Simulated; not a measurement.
# Simulated STM of Ir(110)-(2x1)-Se, longbridge site, part 2 of 2

Aim: Tersoff-Hamann images and vacuum spectra of Ir(110)-(2x1)-Se, longbridge site.

Plane-wave DFT, PBE, built-in PAW (the session's first sound run).

So far, work function, upper face (eV): step 2 (relaxing the slab) 4.94; step 3 (images and spectra) 4.95.

### 4. Another functional: hamiltonian.xc = "rpbe"

This step: plane-wave DFT, RPBE, built-in PAW; Tersoff-Hamann images, but for the change named below.

The geometry is kept and the functional is RPBE; other changes against the main runs: but for the change named below files.

Input file input.yaml:

```yaml
crystal:
  lattice:
    - [3.84, 0.0, 0.0]
    - [0.0, 5.4305800795, 0.0]
    - [0.0, 0.0, 24.2739964731]
  atoms:
    - { symbol: Ir, position: [0.0, 0.0, 0.3501689559] }
    - { symbol: Ir, position: [0.0, 0.5, 0.3501689559] }
    - { symbol: Ir, position: [0.5, 0.25, 0.4060989722] }
    - { symbol: Ir, position: [0.5, 0.75, 0.4060989722] }
    - { symbol: Ir, position: [0.0, 0.0, 0.4613690514] }
    - { symbol: Ir, position: [0.0, 0.5, 0.4605243604] }
    - { symbol: Ir, position: [0.5, 0.2504596088, 0.5195908585] }
    - { symbol: Ir, position: [0.5, 0.7495403912, 0.5195908585] }
    - { symbol: Ir, position: [0.0, 0.0, 0.5758679001] }
    - { symbol: Ir, position: [0.0, 0.5, 0.5691236841] }
    - { symbol: Se, position: [0.5, 0.0, 0.639652822] }
kpoints:
  mp_grid: { grid: [16, 12, 1] }
hamiltonian:
  xc: rpbe
scf:
  occupations: { method: fermi_dirac, width: 0.05 }
  convergence: { dr2_threshold: 1.0e-09 }
  n_extra_bands: 23
efield:
  axis: 3
  dipole_correction: true
  ramp_position: 0.97
  ramp_width: 0.06
output:
  band_densities: [{ e_range: [-0.5, 0] }, { e_range: [0, 0.5] }]
  write_potential: true
  write_density: true
  volumetric_format: npy
```

On the command line:

```sh
$ dft run input.yaml --threads 4 --pin off --max-ram 6144MiB --backend cpu --events-out ev --progress --plain --runs-dir out
```

The job ended after 1.7 min (4 threads of Intel Xeon Platinum 8488C (Sapphire Rapids), shared host; peak memory 4 GiB).

Numbers from this step:

- energy at zero smearing: -124957.0920 eV
- work function, upper face: 4.862 eV
- dipole along the normal: 7.89e-4 e·Å
- decay constant at -0.5 V: 1.220 Å⁻¹
- decay constant at +0.5 V: 1.203 Å⁻¹

Tip height over the top atom over a1 and a2. Constant current at the density 4.100e-05 e/Å^3, sample bias -0.5 V.

Ten even steps from '0' (2.23 Å) to '9' (3.30 Å):
```
666677889999999999998877666
556677888999999999988877665
555667788899999999888776655
455566778889999998887766555
444556677888888888877665544
333445666777777777766654433
222334556666777766665543322
111223445555666655554432211
000122334445555554443322100
000112233444455444433221100
000122334445555554443322100
111223445555666655554432211
222334556666777766665543322
333445666777777777766654433
444556677888888888877665544
455566778889999998887766555
555667788899999999888776655
556677888999999999988877665
666677889999999999998877666
666677889999999999998877666
```
Columns: a1 from 0 to 0.963; rows upwards: a2 from 0 to 0.95.

Tip height over the top atom over a1 and a2. Constant current at the density 4.121e-05 e/Å^3, sample bias +0.5 V.

Values in Å, 12 rows by 16 columns, each cell a mean:
```
2.92 2.95 3.01 3.09 3.16 3.21 3.25 3.28 3.28 3.27 3.24 3.19 3.13 3.06 2.99 2.93
2.87 2.91 2.97 3.05 3.12 3.17 3.21 3.24 3.24 3.23 3.20 3.15 3.09 3.01 2.94 2.89
2.80 2.83 2.89 2.97 3.04 3.09 3.14 3.16 3.16 3.15 3.12 3.07 3.01 2.94 2.87 2.81
2.68 2.71 2.76 2.83 2.90 2.95 2.99 3.01 3.02 3.01 2.98 2.93 2.87 2.80 2.74 2.69
2.58 2.60 2.64 2.70 2.75 2.80 2.83 2.86 2.86 2.85 2.82 2.78 2.73 2.67 2.62 2.59
2.52 2.53 2.56 2.61 2.65 2.69 2.72 2.74 2.74 2.73 2.71 2.68 2.63 2.59 2.55 2.52
2.55 2.56 2.60 2.65 2.70 2.74 2.78 2.80 2.80 2.79 2.77 2.73 2.68 2.63 2.58 2.55
2.64 2.67 2.71 2.78 2.84 2.89 2.93 2.96 2.96 2.95 2.92 2.87 2.82 2.75 2.69 2.65
2.75 2.78 2.84 2.92 2.98 3.04 3.08 3.10 3.11 3.09 3.06 3.02 2.96 2.88 2.82 2.76
2.85 2.88 2.95 3.03 3.09 3.15 3.19 3.21 3.22 3.21 3.17 3.13 3.07 2.99 2.92 2.87
2.90 2.94 3.00 3.08 3.15 3.20 3.24 3.26 3.27 3.26 3.23 3.18 3.12 3.04 2.97 2.92
2.93 2.96 3.02 3.10 3.17 3.22 3.26 3.28 3.29 3.28 3.25 3.20 3.14 3.07 3.00 2.94
```
Columns: a1 from 0 to 0.963; rows upwards: a2 from 0 to 0.95.

The work function comes to 4.86 eV, -0.09 eV from the first level.

### 5. Another functional: hamiltonian.xc = "lda"

This step: plane-wave DFT, LDA, built-in PAW; Tersoff-Hamann images, but for the change named below.

The geometry is kept and the functional is LDA; other changes against the main runs: but for the change named below files.

input.yaml: that of step 4 with these lines changed.

```diff
@@ -20,3 +20,3 @@
 hamiltonian:
-  xc: rpbe
+  xc: lda
 scf:
```

Run time: 1.7 min. Hardware: 4 threads; peak memory 4 GiB; 6.7 min of CPU time.

Numbers from this step:

- energy at zero smearing: -122009.2208 eV
- work function, upper face: 5.194 eV
- work function, lower face: 5.392 eV
- dipole along the normal: 0.02279 e·Å
- decay constant at -0.5 V: 1.272 Å⁻¹
- decay constant at +0.5 V: 1.241 Å⁻¹
- step between the vacuum levels: -0.1977 eV

Tip height over the top atom over a1 and a2. Constant current at the density 3.318e-05 e/Å^3, sample bias -0.5 V.

Ten even steps from '0' (2.27 Å) to '9' (3.30 Å):
```
566677888999999999988877666
556677888999999999988877665
555667788899999999888776655
445566778888999988887766554
344456677788888888777665444
333445566777777777766554433
222334455666666666655443322
111223344555555555544332211
000112334444555544443321100
000012233444444444433221000
000112334444555544443321100
111223344555555555544332211
222334455666666666655443322
333445566777777777766554433
344456677788888888777665444
445566778888999988887766554
555667788899999999888776655
556677888999999999988877665
566677888999999999988877666
666677889999999999998877666
```
Columns: a1 from 0 to 0.963; rows upwards: a2 from 0 to 0.95.

Tip height over the top atom over a1 and a2. Constant current at the density 3.536e-05 e/Å^3, sample bias +0.5 V.

Values in Å, 12 rows by 16 columns, each cell a mean:
```
2.92 2.95 3.01 3.08 3.15 3.20 3.24 3.26 3.27 3.26 3.23 3.18 3.12 3.05 2.98 2.93
2.88 2.91 2.97 3.04 3.11 3.16 3.20 3.22 3.23 3.22 3.19 3.14 3.08 3.01 2.94 2.89
2.81 2.84 2.90 2.97 3.03 3.09 3.13 3.15 3.15 3.14 3.11 3.07 3.01 2.94 2.87 2.82
2.71 2.73 2.78 2.84 2.90 2.95 2.99 3.01 3.02 3.01 2.98 2.93 2.88 2.81 2.76 2.72
2.62 2.64 2.67 2.72 2.77 2.81 2.85 2.86 2.87 2.86 2.83 2.80 2.75 2.70 2.66 2.63
2.58 2.59 2.61 2.65 2.68 2.72 2.75 2.76 2.76 2.76 2.73 2.70 2.67 2.63 2.60 2.58
2.60 2.61 2.64 2.68 2.73 2.76 2.80 2.81 2.82 2.81 2.78 2.75 2.71 2.66 2.63 2.60
2.67 2.69 2.74 2.80 2.85 2.90 2.94 2.96 2.96 2.95 2.92 2.88 2.83 2.77 2.72 2.68
2.76 2.79 2.85 2.92 2.98 3.03 3.07 3.10 3.10 3.09 3.06 3.01 2.96 2.89 2.82 2.78
2.86 2.89 2.95 3.02 3.09 3.14 3.18 3.20 3.21 3.20 3.16 3.12 3.06 2.99 2.92 2.87
2.90 2.94 2.99 3.07 3.14 3.19 3.23 3.25 3.26 3.25 3.21 3.17 3.11 3.04 2.97 2.92
2.93 2.96 3.02 3.09 3.16 3.21 3.25 3.27 3.28 3.27 3.24 3.19 3.13 3.06 2.99 2.94
```
Columns: a1 from 0 to 0.963; rows upwards: a2 from 0 to 0.95.

The work function comes to 5.19 eV, +0.24 eV from the first level.

### 6. A changed input

This step: plane-wave DFT, PBE, built-in PAW; Tersoff-Hamann images.

A run with a changed input: it repeats the earlier run that gave the images with kpoints.mp_grid.grid from [16, 12, 1] to [4, 3, 1]; its output block differs too.

input.yaml: that of step 5 with these lines changed.

```diff
@@ -18,5 +18,5 @@
 kpoints:
-  mp_grid: { grid: [16, 12, 1] }
+  mp_grid: { grid: [4, 3, 1] }
 hamiltonian:
-  xc: lda
+  xc: pbe
 scf:
```

Elapsed: 11 s, on 4 threads; peak memory 1.5 GiB; 41 s of CPU time.

```csv
quantity,this run,earlier run,difference
"work function, upper face (eV)",4.959,4.950,0.0087
"work function, lower face (eV)",5.024,5.031,-0.0068
dipole along the normal (e·Å),0.007527,0.009306,-0.0018
decay constant at -0.5 V (Å⁻¹),1.232,1.236,-0.0039
"corrugation at -0.5 V, setpoint from 3 Å (Å)",1.104,1.071,0.034
decay constant at +0.5 V (Å⁻¹),1.250,1.215,0.035
"corrugation at +0.5 V, setpoint from 3 Å (Å)",0.8754,0.7661,0.11
```

What moves beyond 0.01 in its unit (for the dipole 0.5 % and 5e-5 e·Å, for corrugations under 0.1 Å a tenth of their size): dipole along the normal (-0.00178 e·Å), corrugation at +0.5 V, setpoint from 3 Å (+0.109 Å), decay constant at +0.5 V (+0.035 Å⁻¹) and corrugation at -0.5 V, setpoint from 3 Å (+0.0335 Å).

The change shows in the results, which are not taken further.

### 7. A changed input

An input spoilt on purpose, to show how the run answers: it repeats the earlier run that gave the images with efield.ramp_width from 0.06 to 0.9, and scf.max_iter set to 100; its output block differs too.

input.yaml: that of step 6 with these lines changed.

```diff
@@ -18,3 +18,3 @@
 kpoints:
-  mp_grid: { grid: [4, 3, 1] }
+  mp_grid: { grid: [16, 12, 1] }
 hamiltonian:
@@ -25,2 +25,3 @@
   n_extra_bands: 23
+  max_iter: 100
 efield:
@@ -29,3 +30,3 @@
   ramp_position: 0.97
-  ramp_width: 0.06
+  ramp_width: 0.9
 output:
```

Run time: 0.77 s. Hardware: 4 threads; peak memory 1.5 GiB.

The input was rejected at the start.

The program's message: “Error: efield: ion 0 (Ir) at fractional coordinate 0.3502 along the field axis lies inside the sawtooth ramp with 2 of the planes that the density is read on at each end, [0.9589, 0.8811] — the ramp m …”

The fault put into the input: a ramp so wide that it reaches the atoms.

### 8. Outcome

* work function: 4.95 eV
* filled states, sample bias -0.1 V, setpoint the mean density at 3 Å: corrugation 0.95 Å, highest over Se
* filled states, sample bias -0.1 V, setpoint the mean density at 5 Å: corrugation 0.30 Å, highest over Se
* filled states, sample bias -0.5 V, setpoint the mean density at 3 Å: corrugation 1.1 Å, highest over Se
* filled states, sample bias -0.5 V, setpoint the mean density at 5 Å: corrugation 0.37 Å, highest over Se
* filled states, sample bias -1 V, setpoint the mean density at 3 Å: corrugation 1.1 Å, highest over Se
* filled states, sample bias -1 V, setpoint the mean density at 5 Å: corrugation 0.41 Å, highest over Se
* empty states, sample bias +0.1 V, setpoint the mean density at 3 Å: corrugation 0.83 Å, highest over Se
* empty states, sample bias +0.1 V, setpoint the mean density at 5 Å: corrugation 0.30 Å, highest over Se
* empty states, sample bias +0.5 V, setpoint the mean density at 3 Å: corrugation 0.77 Å, highest over Se
* empty states, sample bias +0.5 V, setpoint the mean density at 5 Å: corrugation 0.36 Å, highest over Se
* empty states, sample bias +1 V, setpoint the mean density at 3 Å: corrugation 0.78 Å, highest over Se
* empty states, sample bias +1 V, setpoint the mean density at 5 Å: corrugation 0.35 Å, highest over Se

The bright spots lie over Se in the filled states and over Se in the empty states, with corrugations from 0.30 to 1.1 Å. Between 3 and 5 Å the density falls as exp(−2κz) with κ from 1.15 to 1.25 Å⁻¹, so the current drops by a factor of 10 to 12 per ångström. Windows of 0.1 eV or less hold few states of the mesh, so their images are sensitive to sampling. The Tersoff-Hamann model takes an s-wave tip and leaves out forces between tip and sample. The in-plane cell was held at the value typed in, not relaxed. Spin-orbit coupling is left out, which matters for the bands of elements this heavy.

[Logs are printed without paths, hosts, clocks, repeated set-up lines and the standing remarks that a program may print on its own settings, such as how far it seeks lower states.]

[Hosts, paths, dates, database ids (printed as entryN), source tags and the programs' standing remarks are cut or masked in the printed files.]
